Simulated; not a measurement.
**Br on Au(111): change of the work function**

Aim: the work function of Au(111) at several coverages of Br (fcc site), and the dipole that each adsorbate carries.

Main program and level: unnamed code; plane-wave DFT, PBE, built-in PAW.

## (1) The starting structure

The cell holds 4 atoms: 4 Au. Cell: a = 2.885 Å, b = 2.885 Å, c = 25.067 Å, α = 90.0°, β = 90.0°, γ = 60.0°. Vacuum lies along c.

## (2) The clean slab

The bare slab comes first, as the zero from which every change is counted. The two lowest layers are held at bulk places and the upper ones relax. The dipole correction removes the false field that a one-sided slab makes across the periodic vacuum, so each face gets a flat vacuum level of its own.

File input.yaml:

```yaml
crystal:
  lattice:
    - [2.8849956672, 0.0, 0.0]
    - [1.4424978336, 2.4984795376, 0.0]
    - [0.0, 0.0, 25.0667672949]
  atoms:
    - { symbol: Au, position: [0.0, 0.0, 0.3590411118] }
    - { symbol: Au, position: [0.3333333333, 0.3333333333, 0.4530137039] }
    - { symbol: Au, position: [0.6666666667, 0.6666666667, 0.5469862961] }
    - { symbol: Au, position: [0.0, 0.0, 0.6409588882] }
kpoints:
  mp_grid: { grid: [12, 12, 1] }
hamiltonian:
  xc: pbe
scf:
  occupations: { method: fermi_dirac, width: 0.1 }
  convergence: { dr2_threshold: 1.0e-08 }
efield:
  axis: 3
  dipole_correction: true
  ramp_position: 0.97
  ramp_width: 0.06
relax:
  f_tol: 0.02
  max_steps: 60
  constraints: [{ sites: [0, 1] }]
output:
  write_potential: true
  write_density: true
  volumetric_format: npy
```

On the command line:

```console
$ dft run input.yaml --threads 4 --pin off --max-ram 6144MiB --backend cpu --events-out ev --progress --plain --runs-dir out
```

Numbers of over 12 decimals in the logs are rounded to 6 here.

Output:

```text
Engine: dft, x86_64-unknown-linux-gnu
Pseudopotentials: kind: paw
Pseudopotential: Au, paw, valence charge 19, recommended cutoff 420 eV (normal), Au.paw
Functional definition: PBE
  parameter kappa = 0.804
  parameter beta = 0.066725
  exchange = pbe_x(kappa = kappa, mu = beta*pi^2/3)
  correlation = pbe_c(beta = beta)
Crystal: 4 atoms, lattice volume = 180.684 Å³
Basis set: ecut = 420 eV, 3551 PW (Γ), exchange–correlation on 40×40×360 points (8 copies of the dense FFT grid, shifted against one another)
Bands: 46, of which v1, the nominal top of the filled ones, is band 38 counted from 1 (37 counted from 0)
Symmetry: 6 space group operations
k-points: 19 of 144 (time reversal used)
Non-local potential: Au, projectors of the file, l = 0: 3, l = 1: 2, l = 2: 2, l = 3: 1
PAW form: soft (Blöchl's): semilocal exchange-correlation on the pseudo side does not see the compensation charge
PAW one-centre angular grid: Au, 590 points (default); XC on 64 Gauss nodes
Initial density: superposition of atomic densities (neutral atoms: chi_scale 0, normalization atom), corrected by the library's trained network
Initial wavefunctions: pseudopotential atomic-orbital guess
Functional: x = pbe(κ = 0.804, μ = 0.219515), c = pbe(β = 0.066725)
SCF iter   1: F=—  HF=-52596.643584 eV  |F-HF|=—  |Δ(HF+E_count)|=         —  Δρ=2.65e-3  dr2=1.90e-1  ethr=1.77e-3  p=0.000 e·Å  D=2.65e-13 V/Å  ΔV_dip=-0.00 eV  dr2_dipole=3.35e-8  V_vac-E_F(+/−)=4.66/4.66 eV  ⟨swp⟩=8.5  Hψ=3805  notcnv=0  defer=13
efield: sawtooth ramp at fractional position 0.9700 (set: `efield.ramp_position`, or a place that a band, a saddle search or an elastic batch's reference lends), width 0.0600; the density the first Hamiltonian is built on has a dipole p = 0.000 e·Å; the dipole correction subtracts the counter field D = 2.65e-13 V/Å, which shifts the + side's vacuum level by -0.00 eV against the − side's; the planar-averaged density in the ramp window peaks in size at 8.1e-6 e/Å³
preconditioner: auto → LDOS  [metal: Δε(μ)=0.172 eV  Ē_g=9.110 eV  σ=0.100 eV  W_gap=0.38  n_scr=18 (ndim 8)  ℏωp=18.3 eV  f_vac=0.579  D(μ)=1.84/eV (n_scr^D=10)  β→1.0]
SCF iter   2: F=—  HF=-52596.644385 eV  |F-HF|=—  |Δ(HF+E_count)|=   8.01e-4  Δρ=2.54e-3  dr2=2.99e-2  ethr=2.50e-4  p=-0.000 e·Å  D=-4.26e-5 V/Å  ΔV_dip=0.00 eV  dr2_dipole=1.07e-8  V_vac-E_F(+/−)=5.15/5.15 eV  ⟨swp⟩=2.2  Hψ=1469  notcnv=0  defer=30
SCF iter   3: F=—  HF=-52596.638970 eV  |F-HF|=—  |Δ(HF+E_count)|=   5.42e-3  Δρ=5.04e-4  dr2=1.80e-3  ethr=3.94e-5  p=-0.000 e·Å  D=-1.46e-5 V/Å  ΔV_dip=0.00 eV  dr2_dipole=1.39e-8  V_vac-E_F(+/−)=5.06/5.05 eV  ⟨swp⟩=2.0  Hψ=1309  notcnv=0  defer=30
SCF iter   4: F=—  HF=-52596.638903 eV  |F-HF|=—  |Δ(HF+E_count)|=   6.65e-5  Δρ=2.39e-4  dr2=4.64e-4  ethr=2.37e-6  p=-0.000 e·Å  D=-5.96e-6 V/Å  ΔV_dip=0.00 eV  dr2_dipole=8.01e-11  V_vac-E_F(+/−)=5.08/5.08 eV  ⟨swp⟩=2.3  Hψ=1444  notcnv=0  defer=30
SCF iter   5: F=—  HF=-52596.638834 eV  |F-HF|=—  |Δ(HF+E_count)|=   6.94e-5  Δρ=6.27e-5  dr2=1.28e-5  ethr=6.10e-7  p=-0.000 e·Å  D=-2.82e-6 V/Å  ΔV_dip=0.00 eV  dr2_dipole=2.87e-11  V_vac-E_F(+/−)=5.09/5.09 eV  ⟨swp⟩=2.1  Hψ=1264  notcnv=0  defer=30
SCF iter   6: F=—  HF=-52596.638842 eV  |F-HF|=—  |Δ(HF+E_count)|=   8.39e-6  Δρ=1.93e-5  dr2=5.64e-7  ethr=1.69e-8  p=-0.000 e·Å  D=-1.45e-6 V/Å  ΔV_dip=0.00 eV  dr2_dipole=5.45e-11  V_vac-E_F(+/−)=5.09/5.09 eV  ⟨swp⟩=3.1  Hψ=1629  notcnv=0  defer=30
SCF iter   7: F=—  HF=-52596.638889 eV  |F-HF|=—  |Δ(HF+E_count)|=   4.67e-5  Δρ=6.30e-6  dr2=5.34e-8  ethr=7.43e-10  p=-0.000 e·Å  D=-6.45e-7 V/Å  ΔV_dip=0.00 eV  dr2_dipole=1.57e-11  V_vac-E_F(+/−)=5.09/5.09 eV  ⟨swp⟩=2.0  Hψ=1291  notcnv=0  defer=30
SCF iter   8: F=-52596.638889 eV  HF=-52596.638889 eV  |F-HF|=8.67e-9  |Δ(HF+E_count)|=   2.57e-7  Δρ=1.33e-6  dr2=2.77e-9  ethr=1.32e-11  p=-0.000 e·Å  D=-8.61e-8 V/Å  ΔV_dip=0.00 eV  dr2_dipole=3.26e-13  V_vac-E_F(+/−)=5.09/5.09 eV  ⟨swp⟩=10.6  Hψ=6254  notcnv=0
SCF 1 converged in 8 iterations: F = -52596.638889 eV  dr2 = 2.77e-9
  greatest PAW one-centre occupation: 1.000 electrons in one spin orbital (limit 2), on the Au atom at site 0 (counted from 0), in its partial waves of l = 0
relax step   1: F+E_penalty+E_count = -52596.63888925 eV  Δ(F+E_penalty+E_count) = +0.000e0 eV  max|allowed force component| = 4.529e-1 eV/Å  Δτ_max = 0.0000 Å  (8 SCF iters, accepted)
Initial density: handed on by an earlier stage of this run
Initial wavefunctions: those handed on with the density
iter 1 solved again at ethr=6.60e-5 eV; its pass at ethr=3.10e-3 eV (dr2=5.02e-2 eV) is discarded
SCF iter   1: F=—  HF=-52596.690391 eV  |F-HF|=—  |Δ(HF+E_count)|=         —  Δρ=5.26e-3  dr2=5.37e-2  ethr=6.60e-5  p=0.000 e·Å  D=2.11e-6 V/Å  ΔV_dip=-0.00 eV  dr2_dipole=6.16e-4  V_vac-E_F(+/−)=5.11/5.11 eV  ⟨swp⟩=2.0  Hψ=3735  notcnv=0  defer=19
efield: sawtooth ramp at fractional position 0.9700 (set: `efield.ramp_position`, or a place that a band, a saddle search or an elastic batch's reference lends), width 0.0600; the density the first Hamiltonian is built on has a dipole p = 0.000 e·Å; the dipole correction subtracts the counter field D = 2.11e-6 V/Å, which shifts the + side's vacuum level by -0.00 eV against the − side's; the planar-averaged density in the ramp window peaks in size at 1.2e-5 e/Å³
preconditioner: auto → LDOS  [metal: Δε(μ)=0.042 eV  Ē_g=9.104 eV  σ=0.100 eV  W_gap=0.10  n_scr=18 (ndim 8)  ℏωp=18.3 eV  f_vac=0.572  D(μ)=2.06/eV (n_scr^D=10)  β→1.0]
SCF iter   2: F=—  HF=-52596.694770 eV  |F-HF|=—  |Δ(HF+E_count)|=   4.38e-3  Δρ=3.93e-3  dr2=9.20e-2  ethr=6.60e-5  p=0.004 e·Å  D=3.99e-3 V/Å  ΔV_dip=-0.10 eV  dr2_dipole=1.25e-2  V_vac-E_F(+/−)=4.99/5.09 eV  ⟨swp⟩=2.4  Hψ=1486  notcnv=0  defer=19
SCF iter   3: F=—  HF=-52596.676910 eV  |F-HF|=—  |Δ(HF+E_count)|=   1.79e-2  Δρ=6.43e-4  dr2=3.08e-3  ethr=6.60e-5  p=-0.002 e·Å  D=-1.74e-3 V/Å  ΔV_dip=0.04 eV  dr2_dipole=9.43e-4  V_vac-E_F(+/−)=5.14/5.10 eV  ⟨swp⟩=2.1  Hψ=1442  notcnv=0  defer=19
SCF iter   4: F=—  HF=-52596.676887 eV  |F-HF|=—  |Δ(HF+E_count)|=   2.30e-5  Δρ=3.74e-4  dr2=7.20e-4  ethr=4.05e-6  p=-0.002 e·Å  D=-2.42e-3 V/Å  ΔV_dip=0.06 eV  dr2_dipole=5.96e-5  V_vac-E_F(+/−)=5.15/5.09 eV  ⟨swp⟩=2.1  Hψ=1311  notcnv=0  defer=22
SCF iter   5: F=—  HF=-52596.676742 eV  |F-HF|=—  |Δ(HF+E_count)|=   1.45e-4  Δρ=7.00e-5  dr2=3.56e-5  ethr=9.47e-7  p=-0.003 e·Å  D=-3.00e-3 V/Å  ΔV_dip=0.08 eV  dr2_dipole=5.36e-6  V_vac-E_F(+/−)=5.17/5.09 eV  ⟨swp⟩=2.1  Hψ=1300  notcnv=0  defer=22
[...]
efield: sawtooth ramp at fractional position 0.9700 (set: `efield.ramp_position`, or a place that a band, a saddle search or an elastic batch's reference lends), width 0.0600; the density the first Hamiltonian is built on has a dipole p = -0.003 e·Å; the dipole correction subtracts the counter field D = -2.99e-3 V/Å, which shifts the + side's vacuum level by +0.08 eV against the − side's; the planar-averaged density in the ramp window peaks in size at 1.1e-5 e/Å³
preconditioner: auto → LDOS  [metal: Δε(μ)=0.030 eV  Ē_g=9.090 eV  σ=0.100 eV  W_gap=0.07  n_scr=18 (ndim 8)  ℏωp=18.3 eV  f_vac=0.571  D(μ)=2.08/eV (n_scr^D=10)  β→1.0]
SCF iter   2: F=—  HF=-52596.680176 eV  |F-HF|=—  |Δ(HF+E_count)|=   2.92e-5  Δρ=1.03e-3  dr2=4.91e-3  ethr=7.51e-6  p=-0.001 e·Å  D=-1.07e-3 V/Å  ΔV_dip=0.03 eV  dr2_dipole=1.07e-3  V_vac-E_F(+/−)=5.12/5.09 eV  ⟨swp⟩=2.3  Hψ=1669  notcnv=0  defer=32
SCF iter   3: F=—  HF=-52596.679185 eV  |F-HF|=—  |Δ(HF+E_count)|=   9.92e-4  Δρ=1.75e-4  dr2=8.20e-5  ethr=6.46e-6  p=-0.003 e·Å  D=-2.60e-3 V/Å  ΔV_dip=0.07 eV  dr2_dipole=9.63e-6  V_vac-E_F(+/−)=5.16/5.09 eV  ⟨swp⟩=2.0  Hψ=1319  notcnv=0  defer=32
SCF iter   4: F=—  HF=-52596.679169 eV  |F-HF|=—  |Δ(HF+E_count)|=   1.53e-5  Δρ=6.40e-5  dr2=1.93e-5  ethr=1.08e-7  p=-0.003 e·Å  D=-2.59e-3 V/Å  ΔV_dip=0.06 eV  dr2_dipole=7.14e-6  V_vac-E_F(+/−)=5.15/5.09 eV  ⟨swp⟩=3.1  Hψ=1610  notcnv=0  defer=32
SCF iter   5: F=—  HF=-52596.679201 eV  |F-HF|=—  |Δ(HF+E_count)|=   3.18e-5  Δρ=3.22e-5  dr2=5.78e-6  ethr=2.54e-8  p=-0.003 e·Å  D=-2.71e-3 V/Å  ΔV_dip=0.07 eV  dr2_dipole=1.92e-6  V_vac-E_F(+/−)=5.16/5.09 eV  ⟨swp⟩=2.3  Hψ=1097  notcnv=0  defer=32
SCF iter   6: F=—  HF=-52596.679242 eV  |F-HF|=—  |Δ(HF+E_count)|=   4.07e-5  Δρ=7.79e-6  dr2=3.31e-7  ethr=7.61e-9  p=-0.003 e·Å  D=-2.76e-3 V/Å  ΔV_dip=0.07 eV  dr2_dipole=1.30e-7  V_vac-E_F(+/−)=5.16/5.09 eV  ⟨swp⟩=2.6  Hψ=1367  notcnv=0  defer=32
SCF iter   7: F=-52596.679242 eV  HF=-52596.679242 eV  |F-HF|=2.72e-8  |Δ(HF+E_count)|=  9.68e-10  Δρ=2.01e-6  dr2=8.84e-9  ethr=1.32e-11  p=-0.003 e·Å  D=-2.78e-3 V/Å  ΔV_dip=0.07 eV  dr2_dipole=7.41e-10  V_vac-E_F(+/−)=5.16/5.09 eV  ⟨swp⟩=8.9  Hψ=6705  notcnv=0
SCF 3 converged in 7 iterations: F = -52596.679242 eV  dr2 = 8.84e-9
relax step   3: F+E_penalty+E_count = -52596.67924179 eV  Δ(F+E_penalty+E_count) = -2.442e-3 eV  max|allowed force component| = 3.338e-2 eV/Å  Δτ_max = 0.0445 Å  (7 SCF iters, accepted)
SCF iter   1: F=—  HF=-52596.679318 eV  |F-HF|=—  |Δ(HF+E_count)|=         —  Δρ=2.15e-4  dr2=1.30e-4  ethr=1.62e-6  p=-0.003 e·Å  D=-2.78e-3 V/Å  ΔV_dip=0.07 eV  dr2_dipole=2.24e-5  V_vac-E_F(+/−)=5.16/5.09 eV  ⟨swp⟩=3.0  Hψ=1833  notcnv=0  defer=33
efield: sawtooth ramp at fractional position 0.9700 (set: `efield.ramp_position`, or a place that a band, a saddle search or an elastic batch's reference lends), width 0.0600; the density the first Hamiltonian is built on has a dipole p = -0.003 e·Å; the dipole correction subtracts the counter field D = -2.78e-3 V/Å, which shifts the + side's vacuum level by +0.07 eV against the − side's; the planar-averaged density in the ramp window peaks in size at 1.2e-5 e/Å³
preconditioner: auto → LDOS  [metal: Δε(μ)=0.025 eV  Ē_g=9.092 eV  σ=0.100 eV  W_gap=0.06  n_scr=18 (ndim 8)  ℏωp=18.3 eV  f_vac=0.571  D(μ)=2.08/eV (n_scr^D=10)  β→1.0]
SCF iter   2: F=—  HF=-52596.679332 eV  |F-HF|=—  |Δ(HF+E_count)|=   1.37e-5  Δρ=1.39e-4  dr2=8.08e-5  ethr=1.71e-7  p=-0.003 e·Å  D=-3.01e-3 V/Å  ΔV_dip=0.08 eV  dr2_dipole=1.10e-5  V_vac-E_F(+/−)=5.17/5.09 eV  ⟨swp⟩=2.6  Hψ=1757  notcnv=0  defer=33
SCF iter   3: F=—  HF=-52596.679321 eV  |F-HF|=—  |Δ(HF+E_count)|=   1.15e-5  Δρ=2.59e-5  dr2=1.41e-6  ethr=1.06e-7  p=-0.003 e·Å  D=-2.83e-3 V/Å  ΔV_dip=0.07 eV  dr2_dipole=1.28e-7  V_vac-E_F(+/−)=5.16/5.09 eV  ⟨swp⟩=2.0  Hψ=1266  notcnv=0  defer=33
SCF iter   4: F=—  HF=-52596.679345 eV  |F-HF|=—  |Δ(HF+E_count)|=   2.45e-5  Δρ=7.46e-6  dr2=1.30e-7  ethr=1.86e-9  p=-0.003 e·Å  D=-2.85e-3 V/Å  ΔV_dip=0.07 eV  dr2_dipole=3.22e-9  V_vac-E_F(+/−)=5.16/5.09 eV  ⟨swp⟩=2.8  Hψ=1607  notcnv=0  defer=33
SCF iter   5: F=-52596.679345 eV  HF=-52596.679345 eV  |F-HF|=1.63e-8  |Δ(HF+E_count)|=   1.66e-9  Δρ=1.58e-6  dr2=5.82e-9  ethr=1.32e-11  p=-0.003 e·Å  D=-2.84e-3 V/Å  ΔV_dip=0.07 eV  dr2_dipole=1.46e-10  V_vac-E_F(+/−)=5.16/5.09 eV  ⟨swp⟩=8.5  Hψ=6512  notcnv=0
SCF 4 converged in 5 iterations: F = -52596.679345 eV  dr2 = 5.82e-9
relax step   4: F+E_penalty+E_count = -52596.67934504 eV  Δ(F+E_penalty+E_count) = -1.032e-4 eV  max|allowed force component| = 3.324e-4 eV/Å  Δτ_max = 0.0072 Å  (5 SCF iters, accepted)
NSCF: frozen V_eff on 19 k-points
the band table was solved once a step of the walk had ended and its energy, with any forces and stress, was formed, with the checks that follow a solve (4847 applications of the Hamiltonian). They found nothing against the state; the energy, forces and stress were not computed again (output.eigenvalues in the input reference)
WARN: The input density's exchange-correlation potential varies sharply where the density is thin. Do not read a vacuum level from v_tot or v_xc, or from such a field of the output density. On a cell that repeats whose density bears no net charge and no dipole along the vacuum's axis use v_es (v_loc + v_h of the components); under efield.dipole_correction with no amplitude use v_es + v_field, which holds any external [...]
SCF converged after 5 iterations
Free energy (F): -52596.679345 eV
Harris-Foulkes:  -52596.679345 eV  (|F-HF|=1.63e-8)
Internal energy: -52596.616976 eV  (E = F + TS)
E sigma→0 (E₀):  -52596.648161 eV
Entropy (-TS):   -0.062369 eV (-15.592 meV/atom)
Fermi energy:    4.576791 eV
Dipole field:    D = -0.002861 V/Å  (p = -0.002857 e·Å, saw-weighted, corrected)
Work function:   Φ+ = 5.1611 eV   Φ− = 5.0894 eV
Levels:          The Fermi level and band energies are counted from a zero that moves with the ramp; work functions are not
--- Per-component energies (eV) ---
  E_band       = -2028.269011
  E_kinetic    = 2417.174753
  E_local      = -123812.550860  (includes V_loc(G=0)·N_el)
  E_nonlocal   = 297.482363
  E_hartree    = 60807.444037
  E_xc         = -909.996382
  E_vxc        = -1098.008812  (∫ρ·V_xc dr)
  E_paw        = -38827.364875  (= ΣΔE_a)
  E_vpaw       = -1447.265218  (= ΣTr[D̂ρ^β])
  E_aug_tail   = 0.005791  (compensation charges beyond the density's cutoff)
  E_efield     = 0.000004  (sawtooth field / dipole correction)
  E_vefield    = 0.016681  (∫n·V_field dr)
  E_ewald      = 47431.188195
  E_smearing   = -0.062369  (= −TS)
  E_closure    = 0.000000  (closes the sum)
  Σ components = -52596.679345   (vs F -52596.679345, Δ=0.00e0)
--- Forces (eV/Å), atoms counted from 1 ---
  atom   1  Au    -0.00000000     0.00000000    -0.46100368
  atom   2  Au     0.00000000    -0.00000000     0.46099645
  atom   3  Au     0.00000000    -0.00000000    -0.00028460
  atom   4  Au     0.00000000    -0.00000000     0.00033238
  max |Σ_I F_I| component: 4.06e-5 eV/Å
--- Band table (eV; the first three rows and the last of 19) ---
  k-point 0: bands = [... 34 lower, 1.7691, 2.2535, 2.2535, 2.5120, 2.5120, 3.2454, 4.5875, 8.8871, ... 4 higher]
  k-point 1: bands = [... 34 lower, 1.7913, 1.9875, 2.2470, 2.3346, 2.5176, 3.6533, 5.1813, 8.9999, ... 4 higher]
  k-point 2: bands = [... 34 lower, 1.7371, 1.7451, 2.2250, 2.5297, 2.6213, 4.3338, 6.3960, 9.3547, ... 4 higher]
  k-point 18: bands = [... 34 lower, 2.3516, 2.3787, 7.4935, 7.5162, 7.5524, 8.1112, 9.4211, 9.4522, ... 4 higher]
--- Relaxed structure (4 steps of the walk, 4 accepted, 0 SCFs on fresh bases) ---
  F+E_penalty+E_count = -52596.67934504 eV   max|allowed force component| = 3.324e-4 eV/Å
  atoms:
    - { symbol: Au, position: [0.0, 0.0, 0.359041] }
    - { symbol: Au, position: [0.333333, 0.333333, 0.453014] }
    - { symbol: Au, position: [0.666667, 0.666667, 0.550234] }
    - { symbol: Au, position: [1.445164368617444e-17, 0, 0.649948] }
```

Elapsed: 4.5 s, on 4 threads of AMD EPYC 9R45, shared host; peak memory 0.57 GiB.

Step by step:

```csv
step,energy less that of the first step (eV),largest force component (eV/Å)
1,0.0000,0.4529
2,-0.0379,0.1601
3,-0.0404,0.0334
4,-0.0405,0.0003
```

Forces are held to the 6 operations that the run works with; a distortion that breaks them can't arise in this run.

The atoms that moved most (Å):

```csv
atom,dx,dy,dz,length
Au4,0.000,0.000,0.225,0.225
Au3,0.000,0.000,0.081,0.081
```

Final coordinates:

```xyz
4
Lattice="2.8850 0.0000 0.0000 1.4425 2.4985 0.0000 0.0000 0.0000 25.0668" Properties=species:S:1:pos:R:3
Au    0.0000    0.0000    9.0000
Au    1.4425    0.8328   11.3556
Au    2.8850    1.6657   13.7926
Au    0.0000    0.0000   16.2921
```

This step gave:

- energy at zero smearing: -52596.6482 eV
- work function, upper face: 5.161 eV
- work function, lower face: 5.089 eV
- dipole along the normal: -0.002857 e·Å
- step between the vacuum levels: 0.07172 eV

Running mean over 2.356 Å of the planar mean; the ramp of the sawtooth is left out. Electron's electrostatic potential energy less the Fermi level against z:

z (Å), electron's electrostatic potential energy less the Fermi level (eV) and a bar from the least value:
```
      3.5       5.09 ##############################
      4.0       5.09 ##############################
      4.5       5.09 ##############################
      5.0       5.09 ##############################
      5.5       5.07 ##############################
      6.0       5.03 ##############################
      6.5       4.84 #############################
      7.0       4.02 ############################
      7.5       1.06 #####################
      8.0      -3.47 ###########
      8.5      -7.10 ####
      9.0      -8.30 #
      9.5      -8.57 
     10.0      -8.66 
     10.5      -8.70 
     11.0      -8.73 
     11.5      -8.66 
     12.0      -8.28 #
     12.5      -8.00 ##
     13.0      -8.13 #
     13.5      -8.52 
     14.0      -8.47 #
     14.5      -7.78 ##
     15.0      -7.31 ###
     15.5      -7.54 ###
     16.0      -8.13 #
     16.5      -7.87 ##
     17.0      -5.77 ######
     17.5      -1.46 ################
     18.0       2.69 #########################
     18.5       4.60 #############################
     19.0       5.02 ##############################
     19.5       5.13 ##############################
     20.0       5.15 ##############################
     20.5       5.16 ##############################
     21.0       5.16 ##############################
     21.5       5.16 ##############################
     22.0       5.16 ##############################
```

The relaxation took 4 steps and lowered the energy by 0.040 eV; the largest force on the free atoms ends at 3.3e-4 eV/Å.

The work function of the upper face is 5.16 eV.

(Part 1 of 3 ends here.)

[Logs are printed without paths, hosts, clocks, repeated set-up lines and the standing remarks that a program may print on its own settings, such as how far it seeks lower states.]

[Hosts, paths, dates, database ids (printed as entryN), source tags and the programs' standing remarks are cut or masked in the printed files.]

[Maps of the electrostatic potential energy from the program leave out the sawtooth potential of an applied field or a dipole correction, so their vacuum need not be flat; planar profiles and work functions include it.]
